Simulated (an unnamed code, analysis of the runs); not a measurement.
# Scatterers in a linear Se chain, part 3 of 6

Aim: how strongly do single defects scatter electrons in this chain?

unnamed code; DFT PBEsol, plane waves, PAW; relaxation of a chain's period (the session's first sound run).

So far. Step 3 (The perfect wire): At the computed energy nearest the Fermi level there are 3 channels a spin, and the thermal average gives 3.00 G₀. Step 4 (Relaxing the junction, 14 atoms): The largest force component on a free atom ends at 0.013 eV/Å, under the limit of 0.03. The first Bi ends nearest to Se at 2.56 Å and Se at 2.62 Å.

## (5) Transmission between the leads, 14 atoms

This step: DFT PBEsol, plane waves, PAW; transmission of a junction in a chain (unnamed code).

The cell is now read as a scatterer between two semi-infinite leads, named by two sites one period apart. The scattering states in its self-consistent potential are matched to the leads' states at each energy. One point across is taken, as for a wire in vacuum.

Contents of input.yaml:

```yaml
crystal:
  lattice:
    - [7.5, 0.0, 0.0]
    - [0.0, 7.5, 0.0]
    - [0.0, 0.0, 33.8943340126]
  atoms:
    - { symbol: Se, position: [0.5, 0.5, 0.0] }
    - { symbol: Se, position: [0.5, 0.5, 0.069304323] }
    - { symbol: Se, position: [0.5, 0.5, 0.138608645] }
    - { symbol: Se, position: [0.5, 0.5, 0.207912968] }
    - { symbol: Se, position: [0.5, 0.5, 0.2780062864] }
    - { symbol: Se, position: [0.5, 0.5, 0.3474660323] }
    - { symbol: Bi, position: [0.5, 0.5, 0.4228600629] }
    - { symbol: Se, position: [0.5, 0.5, 0.5002651578] }
    - { symbol: Bi, position: [0.5, 0.5, 0.5776802423] }
    - { symbol: Se, position: [0.5, 0.5, 0.6530613047] }
    - { symbol: Se, position: [0.5, 0.5, 0.72278271] }
    - { symbol: Se, position: [0.5, 0.5, 0.792087032] }
    - { symbol: Se, position: [0.5, 0.5, 0.861391355] }
    - { symbol: Se, position: [0.5, 0.5, 0.930695677] }
kpoints:
  mp_grid: { grid: [1, 1, 4] }
scf:
  occupations: { method: fermi_dirac, width: 0.05 }
hamiltonian:
  xc: pbesol
output:
  transmission:
    e_range: [-2, 2]
    de: 0.035
    kmesh: [1, 1]
    reduced_basis: true
    leads: [[13, 0]]
  dos: { projected: true, e_range: [-4, 3] }
  write_potential: true
  write_density: true
  volumetric_format: npy
  elf: true
```

The run is started by

```sh
$ dft run input.yaml --threads 4 --pin off --max-ram 8192MiB --backend cpu --events-out ev --progress --plain --runs-dir out
```

Numbers of over 12 decimals in the logs are rounded to 6 here.

What it wrote:

```text
[...]
Crystal: 14 atoms, lattice volume = 1906.556 Å³
Basis set: ecut = 420 eV, 37297 PW (Γ)
Bands: 134, of which v1, the nominal top of the filled ones, is band 111 counted from 1 (110 counted from 0)
Symmetry: 8 space group operations
[...]
k-points: 3 of 4 (time reversal used)
[...]
SCF iter   1: F=—  HF=-89564.125735 eV  |F-HF|=—  |Δ(HF+E_count)|=         —  Δρ=3.33e-3  dr2=1.01e0  ethr=1.77e-3  ⟨swp⟩=6.7  Hψ=1474  notcnv=0  defer=7
[...]
SCF iter   8: F=-89564.045576 eV  HF=-89564.045576 eV  |F-HF|=3.93e-9  |Δ(HF+E_count)|=   7.58e-8  Δρ=1.35e-6  dr2=8.56e-8  ethr=4.50e-11  ⟨swp⟩=13.7  Hψ=1656  notcnv=0
SCF 1 converged in 8 iterations: F = -89564.045576 eV  dr2 = 8.56e-8
[...]
transmission: 42 of 252 steps passed
transmission: 84 of 252 steps passed
[...]
transmission: 252 of 252 steps passed
WARN: The output density's exchange-correlation potential varies sharply where the density is thin. Do not read a vacuum level from v_tot or v_xc, or from such a field of the output density. On a cell that repeats whose density bears no net charge and no dipole along the vacuum's axis use v_es (v_loc + v_h of the components); under efield.dipole_correction with no amplitude use v_es + v_field, which holds any externa [...]
SCF converged after 8 iterations
Free energy (F): -89564.045576 eV
[...]
Internal energy: -89563.956535 eV  (E = F + TS)
E sigma→0 (E₀):  -89564.001056 eV
Entropy (-TS):   -0.089041 eV (-6.360 meV/atom)
Fermi energy:    -2.598311 eV
[...]
--- Band table (eV) ---
  k-point 0: bands = [... 107 lower, -3.4929, -3.1324, -2.7812, -2.7812, -2.6077, -2.6077, -1.9103, -1.9103, ... 19 higher]
  k-point 1: bands = [... 107 lower, -3.4124, -2.9101, -2.9101, -2.6836, -2.4661, -2.4661, -2.0591, -2.0591, ... 19 higher]
  k-point 2: bands = [... 107 lower, -3.3258, -3.0141, -3.0141, -2.3026, -2.3026, -2.2493, -2.2152, -2.2152, ... 19 higher]
--- Transmission ---
  basis      : 497 plane waves across, 42 finite elements along
  points     : 1, standing for a mesh of 1 x 1
[...]
crystal 0  : Se1, at the sites [13, 0], period 2.3490 Å, over 21.14 Å; its Hamiltonian steps by up to 66.0 meV: too much for a lead, lay more layers or, if its atoms are ordered, name the step of that order
[...]
filled         : 4.1 meV under the level at which it is neutral
    channels       : 3.000000e0 a spin
[...]
junction   : crystal 0 to crystal 0, -1.88 to 29.67 Å
    transmission   : 2.201666e0 a spin
    error estimate : 6.465867e-4 a spin from the reduction of the transverse basis, at the most 2.140992e-3 at 0.835000 eV
    conductance    : 3.0359e14 S/m² at 300 K (3.0366e14 on every other energy)
    error estimate : 0.0 % from the energy spacing and 0.0 % from band edges of the leads and from resonances (wavevectors taken as independent; lower de), 0.0 % from the reduction of the transverse basis, 7.4 % from the steps of its leads' Hamiltonians or their offsets (lay more layers), 0.2 % from the distance to neutral
    resistance     : 8.7400e-4 Ω µm² beyond half of each lead's own
```

The job ended after 53 s (4 threads of Arm Neoverse V1, shared host; peak memory 3 GiB; 2.8 min of CPU time).

Numbers from this step:

| Property | Result |
| --- | --- |
| energy at zero smearing | -89564.0011 eV |
| transmission at the energy nearest the Fermi level, one spin | 2.202 |
| step of the lead's Hamiltonian | 66 meV |
| conductance of the junction | 2.204 G₀ |

The transmission, one spin by energy, zero at the Fermi level:

energy (eV), transmission, one spin and a bar from the least value:
```
   -2.000       2.37 #########################
   -1.790       1.64 ##############
   -1.615       1.42 ###########
   -1.405       1.31 #########
   -1.195       1.27 ########
   -0.985       1.25 ########
   -0.810       1.26 ########
   -0.600       1.36 ##########
   -0.390       1.58 #############
   -0.215       1.87 #################
   -0.005       2.20 ######################
    0.205       2.40 #########################
    0.415       2.57 ############################
    0.590       2.71 ##############################
    0.800       2.29 ########################
    1.010       0.72 
    1.185       0.72 
    1.395       0.72 
    1.605       0.73 
    1.815       0.74
```

Open channels of the lead, one spin against energy, zero at the Fermi level:

```tsv
energy (eV)	open channels of the lead, one spin
-2.000	3
-1.790	3
-1.615	3
-1.405	3
-1.195	3
-0.985	3
-0.810	3
-0.600	3
-0.390	3
-0.215	3
-0.005	3
0.205	3
0.415	3
0.590	3
0.800	3
1.010	1
1.185	1
1.395	1
1.605	1
1.815	1
```

Projected DOS an atom over height of the atomic layer and energy from the Fermi level. Layers: Se Se Se Se Se Se Bi Se Bi Se Se Se Se Se (hydrogen named only where alone); broadened by a Gaussian of 0.15 eV, since few k-points sample the long cell.

Values in states/eV, 22 rows by 14 columns, each cell a mean:
```
0.29 0.17 0.29 0.27 0.40 0.53 1.08 0.70 1.07 0.53 0.40 0.26 0.29 0.17
0.62 0.52 0.57 0.57 0.77 0.99 2.34 1.32 2.31 0.98 0.77 0.58 0.58 0.53
1.42 1.20 1.08 0.86 0.84 0.71 1.38 0.57 1.34 0.70 0.85 0.88 1.10 1.22
1.10 0.99 0.88 0.82 0.87 0.81 1.26 0.26 1.26 0.81 0.88 0.81 0.85 0.97
0.63 0.77 0.75 0.82 0.66 0.71 1.23 0.36 1.26 0.73 0.66 0.81 0.72 0.75
0.42 0.77 1.02 1.13 0.59 0.54 1.33 0.48 1.38 0.55 0.59 1.11 1.02 0.77
0.86 0.67 0.54 1.06 0.83 0.39 1.11 0.42 1.12 0.40 0.83 1.04 0.53 0.68
1.07 0.61 0.28 1.05 0.95 0.25 1.12 0.27 1.12 0.26 0.96 1.03 0.27 0.63
0.31 0.82 0.57 0.36 1.02 0.33 0.67 0.28 0.65 0.32 0.96 0.37 0.54 0.84
0.21 1.07 0.88 0.20 1.35 0.46 0.70 0.42 0.67 0.44 1.26 0.21 0.85 1.09
0.97 0.36 0.93 0.49 0.80 0.71 0.44 0.60 0.43 0.71 0.78 0.42 0.98 0.34
1.38 0.39 1.15 0.81 0.84 1.04 0.50 0.84 0.50 1.05 0.83 0.70 1.22 0.35
0.44 1.04 0.37 1.16 0.33 1.04 0.35 1.10 0.33 1.16 0.32 1.12 0.40 1.03
0.55 1.21 0.46 1.30 0.47 1.17 0.59 2.45 0.57 1.30 0.47 1.25 0.50 1.19
1.15 0.71 0.86 1.01 0.69 1.04 0.94 4.13 0.98 1.11 0.70 0.95 0.89 0.69
1.36 0.76 1.16 1.09 0.70 1.57 1.01 2.70 1.11 1.66 0.67 1.09 1.12 0.81
1.05 1.28 1.37 0.81 1.69 2.61 0.83 1.12 0.81 2.42 1.59 0.73 1.32 1.41
1.52 1.56 1.62 1.77 2.35 2.18 0.49 0.49 0.45 1.94 2.27 1.71 1.43 1.49
1.84 2.10 2.37 1.95 1.40 0.88 0.24 0.32 0.24 0.92 1.63 2.25 2.39 2.00
0.85 0.91 0.87 0.55 0.34 0.29 0.14 0.17 0.14 0.32 0.45 0.71 0.99 0.96
0.15 0.19 0.22 0.15 0.13 0.19 0.15 0.25 0.16 0.19 0.14 0.15 0.22 0.20
0.11 0.16 0.21 0.16 0.11 0.17 0.19 0.36 0.20 0.19 0.11 0.15 0.21 0.16
```
Columns: height of the atomic layer (Å) from 0 to 31.5 (not evenly spaced); rows upwards: energy from the Fermi level (eV) from -3.98 to 1.47.

ELF in the ca plane at fractional y = 0.500, with atoms of Se and Bi within 0.2 Å of it. It is the smooth field of the valence electrons, not physical close to the nuclei.

Ten even steps from '0' (0.00) to '9' (0.83), each cell a mean:
```
00000000000000000000000000000000000000000000
00000000000000000000000000000000000000000000
00000000000000000000000001100000000000001100
10001110000111000011111122221001121100122211
31012442101343100234322245432113444211245432
63235775214786412577643456653235776422456543
86358997436999634799864455554357998743555554
97568998647999756899974455554468999854455544
88678778758877767877874442244478768854532344
47676237767424767622674431224478325854412144
67677457767646767744774431134478547854421244
97569998657999756899974454454469999854544444
97458998547999745899974455554358999743455554
75236886325898523688753456654246888533456653
42124553112565211355532345542124665322355542
11001221001232100122211233321012332111234321
00000000000010000000000011110000110000011110
00000000000000000000000000000000000000000000
00000000000000000000000000000000000000000000
00000000000000000000000000000000000000000000
```
Columns run along c (16.0 Å, from fractional 0.15 to 0.62 of the cell), rows up along a (7.5 Å). Atoms in or near the plane, at fractional coordinates: Se at (0.21, 0.50), Se at (0.28, 0.50), Se at (0.35, 0.50), Bi at (0.42, 0.50), Se at (0.50, 0.50), Bi at (0.58, 0.50).

Valence density in the ca plane at fractional y = 0.500, with atoms of Se and Bi within 0.2 Å of it. It is the smooth field of the valence electrons, not physical close to the nuclei.

Values in e/Å³, 11 rows by 16 columns, each cell a mean:
```
 0  0  0  0  0  0  0  0  0  0  0  0  0  0  0  0
 0  0  0  0  0  0  0  0  0  0  0  0  0  0  0  0
 0  0  0  0  0  0  0  0  0  0  0  0  0  0  0  0
 0  0  0  0  0  0  0  0  0  0  0  0  0  0  0  0
 1  2  4  1  5  1  3  2  1  3  1  2  3  0  3  1
 5  5 15  1 18  1 13  7  1  6  1  7 13  1  6  3
 1  1  1  0  2  0  1  1  0  2  0  1  1  0  2  1
 0  0  0  0  0  0  0  0  0  0  0  0  0  0  0  0
 0  0  0  0  0  0  0  0  0  0  0  0  0  0  0  0
 0  0  0  0  0  0  0  0  0  0  0  0  0  0  0  0
 0  0  0  0  0  0  0  0  0  0  0  0  0  0  0  0
```
Columns run along c (16.0 Å, from fractional 0.15 to 0.62 of the cell), rows up along a (7.5 Å). Atoms in or near the plane, at fractional coordinates: Se at (0.21, 0.50), Se at (0.28, 0.50), Se at (0.35, 0.50), Bi at (0.42, 0.50), Se at (0.50, 0.50), Bi at (0.58, 0.50).

Electrostatic potential energy in the ca plane at fractional y = 0.500, with atoms of Se and Bi within 0.2 Å of it. With pseudopotentials it is smooth inside the atoms' cores, unlike the true potential.

Ten even steps from '0' (-44 eV) to '9' (3 eV), each cell a mean:
```
99999999999999999999999999999999999999999999
99999999999999999999999999999999999999999999
99999999999999999999999999999999999999999999
99999999999999999999999999999999999999999999
99999999999999999999999999999999999999999999
99999999999999999999999999999999999999998999
89999889999888999988999887788999889999877789
67886556887656788655688752247887556888632368
55764554675565576455467510005775564587200027
64655775564676465577557300003764776476100005
54754664674676475466557400004764675576100016
46875445786444687544578630026886445787510147
78998778998777899877899875578998778898765678
99999999999999999999999988889999999999988899
99999999999999999999999999999999999999999999
99999999999999999999999999999999999999999999
99999999999999999999999999999999999999999999
99999999999999999999999999999999999999999999
99999999999999999999999999999999999999999999
99999999999999999999999999999999999999999999
```
Columns run along c (16.0 Å, from fractional 0.15 to 0.62 of the cell; values clipped at the 3rd and 97th percentile), rows up along a (7.5 Å). Atoms in or near the plane, at fractional coordinates: Se at (0.21, 0.50), Se at (0.28, 0.50), Se at (0.35, 0.50), Bi at (0.42, 0.50), Se at (0.50, 0.50), Bi at (0.58, 0.50).

By hand: the program gives 3.0359 × 10^14 S/m² over the cell's cross-section of 56.25 Å² = 5.625 × 10^-19 m², so one cell conducts 1.708 × 10^-4 S. Divided by G0 = 2e²/h = 7.748 × 10^-5 S this is 2.20 G0, a resistance of 5.86 kΩ.

The conductance is 2.20 G₀, with 3 channels a spin open in the lead. The lead's Hamiltonian steps by 66.0 meV, which the program calls too much for a lead. The largest term of the program's error estimate is 7 %.

## (6) Conductance and thermopower from T(E), 14 atoms

This step: Landauer integrals over the computed T(E), interpolated linearly between its energies (analysis of the runs above).

Conductance and thermopower are moments of T(E) over the thermal window; sliding the window along E stands for a gate that leaves T(E) rigid.

This step gave:

* conductance at 300 K, interpolated from T(E): 2.204 G₀
* thermopower at 300 K: -4.092 μV/K
* Lorenz number over L0: 0.9935

T(E) held rigid; rough near sharp steps of T(E). The conductance at 300 K by shift of the leads' level:

shift of the leads' level (eV), conductance at 300 K (G₀) and a bar from the least value:
```
    -1.65       1.46 ###########
    -1.55       1.38 ##########
    -1.45       1.33 #########
    -1.40       1.31 #########
    -1.30       1.29 #########
    -1.20       1.27 ########
    -1.10       1.25 ########
    -1.05       1.25 ########
    -0.95       1.25 ########
    -0.85       1.26 ########
    -0.75       1.28 #########
    -0.65       1.33 #########
    -0.60       1.36 ##########
    -0.50       1.45 ###########
    -0.40       1.57 #############
    -0.30       1.73 ###############
    -0.20       1.90 ##################
    -0.15       1.98 ###################
    -0.05       2.14 ######################
     0.05       2.26 #######################
     0.15       2.35 #########################
     0.20       2.39 #########################
     0.30       2.47 ###########################
     0.40       2.56 ############################
     0.50       2.65 #############################
     0.60       2.69 ##############################
     0.65       2.66 ##############################
     0.75       2.46 ##########################
     0.85       2.03 ####################
     0.95       1.34 #########
     1.05       0.77 #
     1.10       0.73 
     1.20       0.72 
     1.30       0.72 
     1.40       0.72 
     1.45       0.73 
     1.55       0.73 
     1.65       0.73
```

T(E) held rigid; rough near sharp steps of T(E). The thermopower at 300 K by shift of the leads' level:

```tsv
shift of the leads' level (eV)	thermopower at 300 K (μV/K)
-1.6	3.93
-1.4	1.86
-1.2	0.931
-1.0	0.0878
-0.8	-1.46
-0.6	-3.94
-0.4	-6.46
-0.2	-6.60
0.0	-4.09
0.2	-2.40
0.4	-2.64
0.6	0.521
0.8	13.7
1.0	44.3
1.2	0.00582
1.4	-0.263
1.6	-0.345
```

The two levels move by half the bias each and T(E) is held rigid. Current from the zero-bias T(E) against bias:

```tsv
bias (V)	current from the zero-bias T(E) (μA)
0.000	0
0.100	17.1
0.200	34.1
0.300	50.9
0.400	67.7
0.500	84.2
0.600	101
0.700	117
0.800	133
0.900	149
1.000	165
1.100	181
1.200	196
1.300	212
1.400	227
1.500	242
1.600	256
1.700	269
1.800	282
1.900	292
2.000	302
```

By hand, Mott's formula: S = −(π²k²T/3e) d ln T/dE, and π²k²T/3e = 7.33 μV/K × eV at 300 K. The computed T is 2.11 at -0.075 eV and 2.28 at +0.065 eV, so d ln T/dE ≈ 0.569 per eV and S ≈ -4.17 μV/K, against -4.09 from the integrals.

The thermopower is -4.09 μV/K. The Lorenz ratio is 0.99, where the Wiedemann-Franz law gives 1. Moving the level by up to 0.1 eV either way gives -5.5 to -3.0 μV/K.

(Part 3 of 6 ends here.)

[Logs are printed without paths, hosts, clocks, repeated set-up lines and the standing remarks that a program may print on its own settings, such as how far it seeks lower states.]

[Hosts, paths, dates, database ids (printed as entryN), source tags and the programs' standing remarks are cut or masked in the printed files.]
